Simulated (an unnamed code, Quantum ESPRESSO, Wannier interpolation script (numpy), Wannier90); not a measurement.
# free-standing square Fe monolayer, spacing 2.822 A: anisotropy of the anomalous Hall effect

Aim: see how the Hall vector of free-standing square Fe monolayer, spacing 2.822 A follows the direction of the moments.

Calculated with the unnamed code; PBEsol, plane waves, spinors with spin–orbit coupling; Wannier interpolation.

Most raw output is cut from this account.

## Step 1: The starting structure

The cell holds 1 atom: 1 Fe. Its edges and angles: a = 2.822 Å, b = 2.822 Å, c = 14.000 Å, α = 90.0°, β = 90.0°, γ = 90.0°. model lattice. Vacuum lies along c.

Coordinates:

```cif
data_structure
_symmetry_space_group_name_H-M 'P 1'
_symmetry_Int_Tables_number 1
_cell_length_a 2.8220
_cell_length_b 2.8220
_cell_length_c 14.0000
_cell_angle_alpha 90.000
_cell_angle_beta 90.000
_cell_angle_gamma 90.000
_cell_volume 111.49
loop_
_atom_site_label
_atom_site_type_symbol
_atom_site_fract_x
_atom_site_fract_y
_atom_site_fract_z
_atom_site_occupancy
Fe1 Fe 0.00000 0.00000 0.50000 1
```

 

## Step 2: SCF on spinors, the unnamed code

Without spin–orbit coupling the anomalous Hall conductivity of a collinear magnet vanishes, so the run uses two-component states. It also sets the energy scale for the windows of the Wannier step. With the coupling on, the direction of the moments lowers the symmetry and decides which components may be finite. A path through the zone is solved too, as a test for the model.

Starting order: parallel moments, majority spin along (0.00, 0.00, 1.00).

input.yaml

```yaml
crystal:
  lattice:
    - [2.822, 0.0, 0.0]
    - [0.0, 2.822, 0.0]
    - [0.0, 0.0, 14.0]
  atoms:
    - { symbol: Fe, position: [0.0, 0.0, 0.5], spin: 2.8, spin_axis: [0.0, 0.0, 1.0] }
kpoints:
  mp_grid: { grid: [7, 7, 1] }
  band_path:
    path: [[0.0, 0.0, 0.0], [0.0, 0.5, 0.0], [0.5, 0.5, 0.0], [0.0, 0.0, 0.0]]
    npoints: 15
scf:
  occupations: { method: fermi_dirac, width: 0.05 }
  n_extra_bands: 12
  max_iter: 120
hamiltonian:
  xc: pbesol
  pseudopotentials: { kind: nc_fr }
magnetization:
  noncollinear: true
  spin_orbit: true
basis:
  ecutwfc: 980.0
output:
  write_bands: true
  eigenvalues: true
checkpoint:
  write: ck
```

Command:

```bash
$ dft run input.yaml --threads 2 --pin off --max-ram 6144MiB --backend cpu --events-out ev --progress --plain --runs-dir out
```

Elapsed: 39 s, on 2 threads of Arm Neoverse V2, shared host; peak memory 0.81 GiB; 77 s of CPU time.

This step gave:

- Fermi energy: -1.485 eV
- magnetization: 3.239 μB

The run ends ferromagnetic, in the typed pattern.

The cutoff lies under the one recommended for these potentials, to save time; total energies need not be converged at it.

## Step 3: Wannier functions

Hall sums need up to millions of k-points, far too many to solve directly. Wannier functions carry the Hamiltonian from a coarse mesh to any point. States in the frozen window are kept exactly on the mesh, and the wide outer window gives the s and p orbitals states to project on.

Trial orbitals: Fe 4s, Fe 4p and Fe 3d (18 spinor functions). The windows are counted from the Fermi energy of the run before: outer to 38.0 eV above it, frozen to 3.0 eV.

input.yaml, the sections that differ from step 2:

```yaml
kpoints:
  mp_grid: { grid: [7, 7, 1] }
checkpoint:
  read: ck
  post_process_only: true
output:
  wannier:
    kmesh: [5, 5, 1]
    projections:
      - { species: Fe, l: s, shell: 4 }
      - { species: Fe, l: p, shell: 4 }
      - { species: Fe, l: d, shell: 3 }
    seedname: w
    disentanglement:
      window: [-6.39, 36.52]
      frozen_window: [-6.39, 1.52]
      conv_tol: 1.0e-07
      mix: 0.5
    minimise: true
    conv_tol: 1.0e-05
    max_iter: 1500
    write_tb: true
    ahc: { kmesh: [15, 15, 1], sigma_tolerance_s_per_cm: 10.0 }
# crystal, scf, hamiltonian, magnetization, basis: as in step 2
```

Run time: 5.2 min. Hardware: 2 threads; peak memory 2 GiB; 10 min of CPU time.

Read from the output:

* gauge-invariant spread: 14.86 Å²
* total spread: 18.88 Å²
* line searches of the spread: 54
* subspace iterations: 59
* mean miss of frozen states between mesh points: 0.03331 eV

The run warns that some states missed the solver's threshold; the test on the path below shows whether that reached the model.

## Step 4: Sums over the zone

Now the model is summed over the zone. Several meshes show the convergence; the finer ones use the symmetry of the state to skip equivalent points.

A script picks the subspace from the projections, lowers the spread by a short descent, and takes spin and orbital operators from the orthonormalised projections. Pairs of states closer than 0.02 eV are damped in the spin and orbital sums (the key broadening serves the optics alone). Meshes are rounded to multiples of the Wannier mesh, and the results are averaged over the point group, which imposes its zeros and equalities. The tops of the windows are set anew from the energies on the Wannier mesh. The cell holds 14.0 Å along the normal, vacuum included. Logs give S/cm of that cell; tables and results give the sheet's conductance, and components with a current or field along the normal have no meaning. The axis is that of the majority spin, which the programs print as a positive magnetization.

berry.in

```
seed = w
model = projections
fermi_energy = -1.48479
temperature = 300
threads = 2
electrons = 8
moments = 0.000 -0.000 2.999
meshes = 60 60 1  125 125 1  185 185 1
reduce_mesh = true
outer_window = -6.39 35.96
frozen_window = -6.39 1.52
subspace_iterations = 15
spread_steps = 150
start = atomic
broadening = 0.1
plane = -0.5 -0.5 -0.0  1 0 0  0 1 0
plane_points = 61
node_window = 0.2
node_mesh = 14
tight_binding_limit = true
bands_file = bands.tsv
path = 0 0 0  0 0.5 0  0.5 0.5 0  0 0 0
check_window = 1.5
```

Command:

```bash
$ python berry.py berry.in
```

It took 7.4 s on 2 threads; peak memory 0.26 GiB; 11 s of CPU time.

Counting electrons on the dense mesh moves the Fermi energy by -29 meV from the typed one; the mesh and smearing of the self-consistent run and the miss of the model all enter. All sums of the script use the moved value.

The model follows the run's bands within 1.5 eV of the Fermi energy to 42 meV r.m.s. and 308 meV at worst, inside the 50 and 400 meV that were set as limits.

On the meshes from coarse to fine the Hall conductance at 300 K reads -0.666, -0.666 and -0.665 e²/h. The last step changes it by under 1 %, so at the Fermi energy the sum has settled for this model.

On the meshes from coarse to fine the spin Hall component z:xy at 300 K reads -0.310, -0.310 and -0.310 (hbar/e) e²/h. The last step changes it by under 1 %, so at the Fermi energy the sum has settled for this model.

T = 300 K, mesh [185, 185, 1]. Anomalous Hall conductivity, xy against shift of the Fermi energy, zero at the neutral filling:

| shift of the Fermi energy (eV) | anomalous Hall conductivity, xy (e²/h) |
| --- | --- |
| -1.50 | -0.087 |
| -1.40 | -0.081 |
| -1.30 | -0.078 |
| -1.20 | -0.079 |
| -1.10 | -0.082 |
| -1.00 | -0.089 |
| -0.90 | -0.099 |
| -0.80 | -0.117 |
| -0.65 | -0.162 |
| -0.55 | -0.184 |
| -0.45 | -0.198 |
| -0.35 | -0.711 |
| -0.25 | -1.58 |
| -0.15 | -0.896 |
| -0.05 | -0.949 |
| 0.00 | -0.665 |
| 0.05 | -0.426 |
| 0.15 | -0.193 |
| 0.25 | -0.095 |
| 0.35 | -0.056 |
| 0.45 | -0.022 |
| 0.55 | 0.009 |
| 0.65 | 0.031 |
| 0.80 | 0.097 |
| 0.90 | 0.501 |
| 1.00 | 0.139 |
| 1.10 | 0.15 |
| 1.20 | 0.126 |
| 1.30 | 0.027 |
| 1.40 | 0.01 |
| 1.50 | 0.089 |

T = 300 K, mesh [185, 185, 1]. Spin Hall conductivity, z:xy against shift of the Fermi energy, zero at the neutral filling:

shift of the Fermi energy (eV), spin Hall conductivity, z:xy ((hbar/e) e²/h) and a bar from the least value:
```
    -1.50      0.030 #######################
    -1.40      0.023 #######################
    -1.35      0.020 #######################
    -1.25      0.014 #######################
    -1.20      0.010 #######################
    -1.10      0.003 ######################
    -1.00     -0.005 ######################
    -0.95     -0.009 ######################
    -0.85     -0.020 ######################
    -0.75     -0.034 #####################
    -0.70     -0.044 #####################
    -0.60     -0.072 ####################
    -0.55     -0.102 ###################
    -0.45     -0.210 ###############
    -0.35     -0.389 #########
    -0.30     -0.638 
    -0.20     -0.648 
    -0.10     -0.486 ######
    -0.05     -0.450 #######
     0.00     -0.310 ############
     0.05     -0.196 ################
     0.10     -0.137 ##################
     0.20     -0.095 ###################
     0.30     -0.053 #####################
     0.35     -0.038 #####################
     0.45     -0.016 ######################
     0.55      0.003 ######################
     0.60      0.009 #######################
     0.70      0.008 #######################
     0.75     -0.005 ######################
     0.85      0.221 ##############################
     0.95      0.167 ############################
     1.00      0.102 ##########################
     1.10      0.082 #########################
     1.20      0.071 #########################
     1.25      0.071 #########################
     1.35      0.097 ##########################
     1.40      0.083 #########################
     1.50      0.049 ########################
```

## Step 5: SCF on spinors, the unnamed code

The moments are set along another axis, and the chain is run anew.

Starting order: parallel moments, majority spin along (1.00, 0.00, 0.00).

input.yaml, the sections that differ from step 3:

```yaml
crystal:
  lattice:
    - [2.822, 0.0, 0.0]
    - [0.0, 2.822, 0.0]
    - [0.0, 0.0, 14.0]
  atoms:
    - { symbol: Fe, position: [0.0, 0.0, 0.5], spin: 2.8, spin_axis: [1.0, 0.0, 0.0] }
kpoints:
  mp_grid: { grid: [7, 7, 1] }
  band_path:
    path: [[0.0, 0.0, 0.0], [0.0, 0.5, 0.0], [0.5, 0.5, 0.0], [0.0, 0.0, 0.0]]
    npoints: 15
output:
  write_bands: true
  eigenvalues: true
checkpoint:
  write: ck
# scf, hamiltonian, magnetization, basis: as in step 3
```

Command:

```bash
$ dft run input.yaml --threads 2 --pin off --max-ram 6144MiB --backend cpu --events-out ev --progress --plain --runs-dir out
```

The job ended after 45 s (2 threads; peak memory 0.83 GiB).

Numbers from this step:

| Item | Value |
| --- | --- |
| Fermi energy | -1.488 eV |
| magnetization | 3.241 μB |

The run ends ferromagnetic, in the typed pattern.

## Step 6: Wannier functions

The Wannier step is made anew for this run.

Trial orbitals: Fe 4s, Fe 4p and Fe 3d (18 spinor functions). The windows are counted from the Fermi energy of the run before: outer to 38.0 eV above it, frozen to 3.0 eV.

input.yaml, the sections that differ from step 5:

```yaml
kpoints:
  mp_grid: { grid: [7, 7, 1] }
checkpoint:
  read: ck
  post_process_only: true
output:
  wannier:
    kmesh: [5, 5, 1]
    projections:
      - { species: Fe, l: s, shell: 4 }
      - { species: Fe, l: p, shell: 4 }
      - { species: Fe, l: d, shell: 3 }
    seedname: w
    disentanglement:
      window: [-6.39, 36.51]
      frozen_window: [-6.39, 1.51]
      conv_tol: 1.0e-07
      mix: 1.0
    minimise: true
    conv_tol: 1.0e-05
    max_iter: 1500
    write_tb: true
    ahc: { kmesh: [15, 15, 1], sigma_tolerance_s_per_cm: 25.0 }
# crystal, scf, hamiltonian, magnetization, basis: as in step 5
```

Elapsed: 6.3 min, on 2 threads; peak memory 2.1 GiB; 13 min of CPU time.

This step gave:

| Item | Value |
| --- | --- |
| gauge-invariant spread | 14.85 Å² |
| total spread | 18.87 Å² |
| line searches of the spread | 54 |
| subspace iterations | 32 |
| mean miss of frozen states between mesh points | 0.03331 eV |

## Step 7: Berry-phase sums

The script again builds its own model from the overlaps and sums it.

berry.in

```
seed = w
model = projections
fermi_energy = -1.48791
temperature = 300
threads = 2
electrons = 8
moments = 3.001 -0.000 -0.000
meshes = 60 60 1  125 125 1  185 185 1
reduce_mesh = true
outer_window = -6.39 35.96
frozen_window = -6.39 1.51
subspace_iterations = 15
spread_steps = 150
start = atomic
l_leaves_out = 2  # p shells of the metals
broadening = 0.05
plane = -0.5 -0.5 -0.0  1 0 0  0 1 0
plane_points = 61
node_window = 0.2
node_mesh = 14
tight_binding_limit = true
bands_file = bands.tsv
path = 0 0 0  0 0.5 0  0.5 0.5 0  0 0 0
check_window = 1.5
```

Command:

```bash
$ python berry.py berry.in
```

Elapsed: 10 s, on 2 threads; peak memory 0.26 GiB.

Counting electrons on the dense mesh moves the Fermi energy by -29 meV from the typed one; the mesh and smearing of the self-consistent run and the miss of the model all enter. All sums of the script use the moved value.

The model follows the run's bands within 1.5 eV of the Fermi energy to 41 meV r.m.s. and 288 meV at worst, inside the 50 and 400 meV that were set as limits.

The magnetic point group allows no Hall current in the plane, so the Hall and Nernst sums vanish at every filling.

## Step 8: Side by side

| run | Hall conductance, xy (e²/h) | Nernst conductance, xy (nA/K) | miss along the path near the Fermi energy, r.m.s. (eV) | core-minutes |
| --- | --- | --- | --- | --- |
| spin along (0.00, 0.00, 1.00) | -0.665 | -1.50 | 0.0422 | 12 |
| spin along (1.00, 0.00, 0.00) | 0 | 0 | 0.0410 | 14 |

## Step 9: Outcome

```yaml
hall_conductance_xy_spin_along_0p00_0p00_1p00: -0.665 e²/h
hall_conductance_xy_spin_along_1p00_0p00_0p00: 0 e²/h
```

In words: The sheet's Hall conductance is -0.665 e²/h with the spin along the normal and 0 e²/h with it in the plane, where the symmetry of this direction forbids it at every filling. The key l_leaves_out is set in some of the runs alone, so the orbital Hall values in their logs rest on different operators. The free energy is lowest for spin along (0.00, 0.00, 1.00), by 0.53 meV a cell; on these meshes that difference is a rough guide at best. Only the intrinsic part is computed; wherever there are carriers, scattering adds side-jump and skew parts of either sign. The typed magnetic state was kept; it was not shown to be the lowest, and a real sample may order otherwise. The atoms were not relaxed.

[Logs and program files are shortened in this print: banners, set-up blocks, solver, clock and traceback lines can be left out without a mark of their own.]

[Logs are printed without paths, hosts, clocks, repeated set-up lines and the standing remarks that a program may print on its own settings, such as how far it seeks lower states.]

[Hosts, paths, dates, database ids (printed as entryN), source tags and the programs' standing remarks are cut or masked in the printed files.]

[Where a cell is said to come from a database of computed structures, the database is the Materials Project.]

[Lattice constants of own cells that a recipe calls measured were typed without a cited source.]

[This study's Quantum ESPRESSO runs used version 7.5.]
